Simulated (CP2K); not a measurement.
# NEXAFS of methylammonium from linear-response TDDFT, part 2 of 3

Aim: the absorption lines of gas-phase methylammonium (C K and N K edges), atom by atom, and how they depend on functional, basis and the core-level correction.

CP2K 2026.2; core excitations of methylammonium by linear-response TDDFT with core-valence separation.

So far. Step 2 (Geometry): The optimisation converged. Bond lengths (Å): C1–N2 1.515, C–H 1.094, N–H 1.030. Step 4 (GW2X correction, C K edge): Against PBEh(45%) in aug-cc-pVTZ, the leading line moves by +5.87 eV, to 290.04 eV.

### Step 6. GW2X correction, N K edge

Level of this step: core excitations by linear-response TDDFT with core-valence separation, all-electron GAPW, PBEh(45%), GW2X correction of the core level (CP2K).

Changed: GW2X switched on. The orbitals of the earlier run with this functional and basis are copied in, so most of the SCF is skipped.

The input, run.inp:

```
&GLOBAL
  PROJECT mol
  RUN_TYPE ENERGY
  PRINT_LEVEL LOW
  PREFERRED_DIAG_LIBRARY SCALAPACK
&END GLOBAL
&FORCE_EVAL
  &DFT
    BASIS_SET_FILE_NAME EMSL_BASIS_SETS
    POTENTIAL_FILE_NAME POTENTIAL
    AUTO_BASIS RI_XAS MEDIUM
    CHARGE 1
    &MGRID
      CUTOFF 300
      REL_CUTOFF 50
      NGRIDS 5
    &END MGRID
    &QS
      METHOD GAPW
    &END QS
    &POISSON
      PERIODIC NONE
      PSOLVER WAVELET
    &END POISSON
    &SCF
      SCF_GUESS RESTART
      EPS_SCF 1.0E-07
      MAX_SCF 60
    &END SCF
    &XC
      &XC_FUNCTIONAL
        &HYB_GGA_XC_PBEH
          _BETA 0.45
        &END HYB_GGA_XC_PBEH
      &END XC_FUNCTIONAL
      &HF
        FRACTION 0.45
        &MEMORY
          MAX_MEMORY 3600
        &END MEMORY
      &END HF
    &END XC
    &XAS_TDP
      &DONOR_STATES
        DEFINE_EXCITED BY_INDEX
        ATOM_LIST 2
        STATE_TYPES 1s
        N_SEARCH 2
        LOCALIZE
      &END DONOR_STATES
      TAMM_DANCOFF T
      N_EXCITED 30
      GRID N 150 200
      &KERNEL
        RI_REGION 3
        &XC_FUNCTIONAL
          &HYB_GGA_XC_PBEH
            _BETA 0.45
          &END HYB_GGA_XC_PBEH
        &END XC_FUNCTIONAL
        &EXACT_EXCHANGE
          FRACTION 0.45
        &END EXACT_EXCHANGE
      &END KERNEL
      &GW2X
      &END GW2X
    &END XAS_TDP
    &LOCALIZE
    &END LOCALIZE
  &END DFT
  &SUBSYS
    &CELL
      ABC 11 11 11
      PERIODIC NONE
    &END CELL
    &TOPOLOGY
      &CENTER_COORDINATES
      &END CENTER_COORDINATES
    &END TOPOLOGY
    &COORD
      C    -0.762023    0.103998   -0.017708
      N     0.738509   -0.099751    0.019047
      H    -1.184818   -0.580256   -0.759163
      H    -0.963600    1.142562   -0.294631
      H    -1.162767   -0.113761    0.976409
      H     0.981338   -1.068691    0.272795
      H     1.189758    0.524030    0.703694
      H     1.163603    0.091869   -0.900444
    &END COORD
    &KIND C
      BASIS_SET aug-cc-pVTZ
      POTENTIAL ALL
    &END KIND
    &KIND N
      BASIS_SET aug-cc-pVTZ
      POTENTIAL ALL
    &END KIND
    &KIND H
      BASIS_SET aug-cc-pVTZ
      POTENTIAL ALL
    &END KIND
  &END SUBSYS
&END FORCE_EVAL
```

On the command line:

```bash
OMP_NUM_THREADS=2 cp2k.psmp -i run.inp -o run.out
```

Numbers of over 12 decimals in the logs are rounded to 6 here.

Output:

```text
 [... SCF ...]
 Total energy:                                               -96.149127
 [...]
  # Start of calculations for donor state of type 1s for atom   2 of kind N
    The following localized MO(s) have been associated with the donor state(s)
    based on the overlap with the components of a minimal STO basis:
                                             Spin   MO index     overlap(sum)
                                                1          1          0.99698
[...]
4                        0.000002
      Final GW2X shift for this donor MO (eV):   4.839478
    Calculations done:
    First singlet XAS excitation energy (eV):                405.578802
    Ionization potentials for XPS (GW2X):                    414.472127
  !===========================================================================!
  !     End of TDDFPT driven X-rays absorption spectroscopy calculations      !
  !===========================================================================!
 ENERGY| Total FORCE_EVAL ( QS ) energy [hartree]            -95.612127
```

It took 24 s on 2 threads of Arm Neoverse V2, shared host; peak memory 3.1 GiB.

The closing ENERGY line (-95.612 Ha) differs from the SCF total energy (-96.149 Ha); it is printed after the GW2X step and isn't used here.

Against PBEh(45%) in aug-cc-pVTZ, the leading line moves by +4.84 eV, to 406.41 eV.

```csv
atom,GW2X shift (eV),core ionisation energy (eV),leading line (eV),term value (eV)
N2,4.84,414.47,406.41,8.06
```

### Step 7. Another functional, C K edge

Changed: functional from PBEh(45%) to PBEh(60%).

The input, run.inp:

```
&GLOBAL
  PROJECT mol
  RUN_TYPE ENERGY
  PRINT_LEVEL LOW
  PREFERRED_DIAG_LIBRARY SCALAPACK
&END GLOBAL
&FORCE_EVAL
  &DFT
    BASIS_SET_FILE_NAME EMSL_BASIS_SETS
    POTENTIAL_FILE_NAME POTENTIAL
    AUTO_BASIS RI_XAS MEDIUM
    CHARGE 1
    &MGRID
      CUTOFF 300
      REL_CUTOFF 50
      NGRIDS 5
    &END MGRID
    &QS
      METHOD GAPW
    &END QS
    &POISSON
      PERIODIC NONE
      PSOLVER WAVELET
    &END POISSON
    &SCF
      SCF_GUESS ATOMIC
      EPS_SCF 1.0E-07
      MAX_SCF 60
    &END SCF
    &XC
      &XC_FUNCTIONAL
        &HYB_GGA_XC_PBEH
          _BETA 0.60
        &END HYB_GGA_XC_PBEH
      &END XC_FUNCTIONAL
      &HF
        FRACTION 0.6
        &MEMORY
          MAX_MEMORY 3600
        &END MEMORY
      &END HF
    &END XC
    &XAS_TDP
      &DONOR_STATES
        DEFINE_EXCITED BY_INDEX
        ATOM_LIST 1
        STATE_TYPES 1s
        N_SEARCH 2
        LOCALIZE
      &END DONOR_STATES
      TAMM_DANCOFF T
      N_EXCITED 30
      GRID C 150 200
      &KERNEL
        RI_REGION 3
        &XC_FUNCTIONAL
          &HYB_GGA_XC_PBEH
            _BETA 0.60
          &END HYB_GGA_XC_PBEH
        &END XC_FUNCTIONAL
        &EXACT_EXCHANGE
          FRACTION 0.6
        &END EXACT_EXCHANGE
      &END KERNEL
    &END XAS_TDP
    &LOCALIZE
    &END LOCALIZE
  &END DFT
  &SUBSYS
    &CELL
      ABC 11 11 11
      PERIODIC NONE
    &END CELL
    &TOPOLOGY
      &CENTER_COORDINATES
      &END CENTER_COORDINATES
    &END TOPOLOGY
    &COORD
      C    -0.762023    0.103998   -0.017708
      N     0.738509   -0.099751    0.019047
      H    -1.184818   -0.580256   -0.759163
      H    -0.963600    1.142562   -0.294631
      H    -1.162767   -0.113761    0.976409
      H     0.981338   -1.068691    0.272795
      H     1.189758    0.524030    0.703694
      H     1.163603    0.091869   -0.900444
    &END COORD
    &KIND C
      BASIS_SET aug-cc-pVTZ
      POTENTIAL ALL
    &END KIND
    &KIND N
      BASIS_SET aug-cc-pVTZ
      POTENTIAL ALL
    &END KIND
    &KIND H
      BASIS_SET aug-cc-pVTZ
      POTENTIAL ALL
    &END KIND
  &END SUBSYS
&END FORCE_EVAL
```

Output:

```text
 [... SCF ...]
 Total energy:                                               -96.161016
 [...]
  # Start of calculations for donor state of type 1s for atom   1 of kind C
    The following localized MO(s) have been associated with the donor state(s)
    based on the overlap with the components of a minimal STO basis:
                                             Spin   MO index     overlap(sum)
                                                1          2          0.99606
    The next best overlap for spin 1 is 0.00000 for MO with index    1
    Mulliken population analysis retricted to the associated MO(s) yields:
                                                  Spin  MO index     charge
                                                     1         2      0.996
    Calculations done:
    First singlet XAS excitation energy (eV):                288.197542
  !===========================================================================!
  !     End of TDDFPT driven X-rays absorption spectroscopy calculations      !
  !===========================================================================!
 ENERGY| Total FORCE_EVAL ( QS ) energy [hartree]            -96.161016
```

It took 51 s on 2 threads; peak memory 2.7 GiB; 95 s of CPU time.

Against PBEh(45%) in aug-cc-pVTZ, the leading line moves by +4.03 eV, to 288.20 eV; the strength of C1's goes from 0.0452 to 0.0678. The next line of C1 over the strength cut lies 2.18 eV higher, against 1.58.

### Step 8. Another functional, N K edge

Changed: functional from PBEh(45%) to PBEh(60%). The orbitals of the earlier run with this functional and basis are copied in, so most of the SCF is skipped.

The input, run.inp:

```
&GLOBAL
  PROJECT mol
  RUN_TYPE ENERGY
  PRINT_LEVEL LOW
  PREFERRED_DIAG_LIBRARY SCALAPACK
&END GLOBAL
&FORCE_EVAL
  &DFT
    BASIS_SET_FILE_NAME EMSL_BASIS_SETS
    POTENTIAL_FILE_NAME POTENTIAL
    AUTO_BASIS RI_XAS MEDIUM
    CHARGE 1
    &MGRID
      CUTOFF 300
      REL_CUTOFF 50
      NGRIDS 5
    &END MGRID
    &QS
      METHOD GAPW
    &END QS
    &POISSON
      PERIODIC NONE
      PSOLVER WAVELET
    &END POISSON
    &SCF
      SCF_GUESS RESTART
      EPS_SCF 1.0E-07
      MAX_SCF 60
    &END SCF
    &XC
      &XC_FUNCTIONAL
        &HYB_GGA_XC_PBEH
          _BETA 0.60
        &END HYB_GGA_XC_PBEH
      &END XC_FUNCTIONAL
      &HF
        FRACTION 0.6
        &MEMORY
          MAX_MEMORY 3600
        &END MEMORY
      &END HF
    &END XC
    &XAS_TDP
      &DONOR_STATES
        DEFINE_EXCITED BY_INDEX
        ATOM_LIST 2
        STATE_TYPES 1s
        N_SEARCH 2
        LOCALIZE
      &END DONOR_STATES
      TAMM_DANCOFF T
      N_EXCITED 30
      GRID N 150 200
      &KERNEL
        RI_REGION 3
        &XC_FUNCTIONAL
          &HYB_GGA_XC_PBEH
            _BETA 0.60
          &END HYB_GGA_XC_PBEH
        &END XC_FUNCTIONAL
        &EXACT_EXCHANGE
          FRACTION 0.6
        &END EXACT_EXCHANGE
      &END KERNEL
    &END XAS_TDP
    &LOCALIZE
    &END LOCALIZE
  &END DFT
  &SUBSYS
    &CELL
      ABC 11 11 11
      PERIODIC NONE
    &END CELL
    &TOPOLOGY
      &CENTER_COORDINATES
      &END CENTER_COORDINATES
    &END TOPOLOGY
    &COORD
      C    -0.762023    0.103998   -0.017708
      N     0.738509   -0.099751    0.019047
      H    -1.184818   -0.580256   -0.759163
      H    -0.963600    1.142562   -0.294631
      H    -1.162767   -0.113761    0.976409
      H     0.981338   -1.068691    0.272795
      H     1.189758    0.524030    0.703694
      H     1.163603    0.091869   -0.900444
    &END COORD
    &KIND C
      BASIS_SET aug-cc-pVTZ
      POTENTIAL ALL
    &END KIND
    &KIND N
      BASIS_SET aug-cc-pVTZ
      POTENTIAL ALL
    &END KIND
    &KIND H
      BASIS_SET aug-cc-pVTZ
      POTENTIAL ALL
    &END KIND
  &END SUBSYS
&END FORCE_EVAL
```

Output:

```text
 [... SCF ...]
 Total energy:                                               -96.161016
 [...]
  # Start of calculations for donor state of type 1s for atom   2 of kind N
    The following localized MO(s) have been associated with the donor state(s)
    based on the overlap with the components of a minimal STO basis:
                                             Spin   MO index     overlap(sum)
                                                1          1          0.99742
    The next best overlap for spin 1 is 0.00000 for MO with index    1
    Mulliken population analysis retricted to the associated MO(s) yields:
                                                  Spin  MO index     charge
                                                     1         1      0.998
    Calculations done:
    First singlet XAS excitation energy (eV):                406.078022
  !===========================================================================!
  !     End of TDDFPT driven X-rays absorption spectroscopy calculations      !
  !===========================================================================!
 ENERGY| Total FORCE_EVAL ( QS ) energy [hartree]            -96.161016
```

Elapsed: 21 s, on 2 threads; peak memory 2.7 GiB; 38 s of CPU time.

Against PBEh(45%) in aug-cc-pVTZ, the leading line moves by +5.00 eV, to 406.57 eV; the strength of N2's goes from 0.0440 to 0.0530.

### Step 9. GW2X on another functional, C K edge

Changed: functional from PBEh(45%) to PBEh(60%) and GW2X switched on. The orbitals of the earlier run with this functional and basis are copied in, so most of the SCF is skipped.

The input, run.inp:

```
&GLOBAL
  PROJECT mol
  RUN_TYPE ENERGY
  PRINT_LEVEL LOW
  PREFERRED_DIAG_LIBRARY SCALAPACK
&END GLOBAL
&FORCE_EVAL
  &DFT
    BASIS_SET_FILE_NAME EMSL_BASIS_SETS
    POTENTIAL_FILE_NAME POTENTIAL
    AUTO_BASIS RI_XAS MEDIUM
    CHARGE 1
    &MGRID
      CUTOFF 300
      REL_CUTOFF 50
      NGRIDS 5
    &END MGRID
    &QS
      METHOD GAPW
    &END QS
    &POISSON
      PERIODIC NONE
      PSOLVER WAVELET
    &END POISSON
    &SCF
      SCF_GUESS RESTART
      EPS_SCF 1.0E-07
      MAX_SCF 60
    &END SCF
    &XC
      &XC_FUNCTIONAL
        &HYB_GGA_XC_PBEH
          _BETA 0.60
        &END HYB_GGA_XC_PBEH
      &END XC_FUNCTIONAL
      &HF
        FRACTION 0.6
        &MEMORY
          MAX_MEMORY 3600
        &END MEMORY
      &END HF
    &END XC
    &XAS_TDP
      &DONOR_STATES
        DEFINE_EXCITED BY_INDEX
        ATOM_LIST 1
        STATE_TYPES 1s
        N_SEARCH 2
        LOCALIZE
      &END DONOR_STATES
      TAMM_DANCOFF T
      N_EXCITED 30
      GRID C 150 200
      &KERNEL
        RI_REGION 3
        &XC_FUNCTIONAL
          &HYB_GGA_XC_PBEH
            _BETA 0.60
          &END HYB_GGA_XC_PBEH
        &END XC_FUNCTIONAL
        &EXACT_EXCHANGE
          FRACTION 0.6
        &END EXACT_EXCHANGE
      &END KERNEL
      &GW2X
      &END GW2X
    &END XAS_TDP
    &LOCALIZE
    &END LOCALIZE
  &END DFT
  &SUBSYS
    &CELL
      ABC 11 11 11
      PERIODIC NONE
    &END CELL
    &TOPOLOGY
      &CENTER_COORDINATES
      &END CENTER_COORDINATES
    &END TOPOLOGY
    &COORD
      C    -0.762023    0.103998   -0.017708
      N     0.738509   -0.099751    0.019047
      H    -1.184818   -0.580256   -0.759163
      H    -0.963600    1.142562   -0.294631
      H    -1.162767   -0.113761    0.976409
      H     0.981338   -1.068691    0.272795
      H     1.189758    0.524030    0.703694
      H     1.163603    0.091869   -0.900444
    &END COORD
    &KIND C
      BASIS_SET aug-cc-pVTZ
      POTENTIAL ALL
    &END KIND
    &KIND N
      BASIS_SET aug-cc-pVTZ
      POTENTIAL ALL
    &END KIND
    &KIND H
      BASIS_SET aug-cc-pVTZ
      POTENTIAL ALL
    &END KIND
  &END SUBSYS
&END FORCE_EVAL
```

Output:

```text
 [... SCF ...]
 Total energy:                                               -96.161016
 [...]
  # Start of calculations for donor state of type 1s for atom   1 of kind C
    The following localized MO(s) have been associated with the donor state(s)
    based on the overlap with the components of a minimal STO basis:
                                             Spin   MO index     overlap(sum)
                                                1          2          0.99606
[...]
3                        0.006268
      Final GW2X shift for this donor MO (eV):   0.501446
    Calculations done:
    First singlet XAS excitation energy (eV):                288.698987
    Ionization potentials for XPS (GW2X):                    298.872042
  !===========================================================================!
  !     End of TDDFPT driven X-rays absorption spectroscopy calculations      !
  !===========================================================================!
 ENERGY| Total FORCE_EVAL ( QS ) energy [hartree]            -95.614299
```

The job ended after 24 s (2 threads; peak memory 3 GiB; 42 s of CPU time).

The closing ENERGY line (-95.614 Ha) differs from the SCF total energy (-96.161 Ha); it is printed after the GW2X step and isn't used here.

Against PBEh(45%) in aug-cc-pVTZ, the leading line moves by +4.53 eV, to 288.70 eV. The next line of C1 over the strength cut lies 2.18 eV higher, against 1.58.

```csv
atom,GW2X shift (eV),core ionisation energy (eV),leading line (eV),term value (eV)
C1,0.50,298.87,288.70,10.17
```

[end of part 2 of 3]

[Banner, clock and machine lines of the logs are left out without a mark of their own.]

[Logs are printed without paths, hosts, clocks, repeated set-up lines and the standing remarks that a program may print on its own settings, such as how far it seeks lower states.]

[Hosts, paths, dates, database ids (printed as entryN), source tags and the programs' standing remarks are cut or masked in the printed files.]
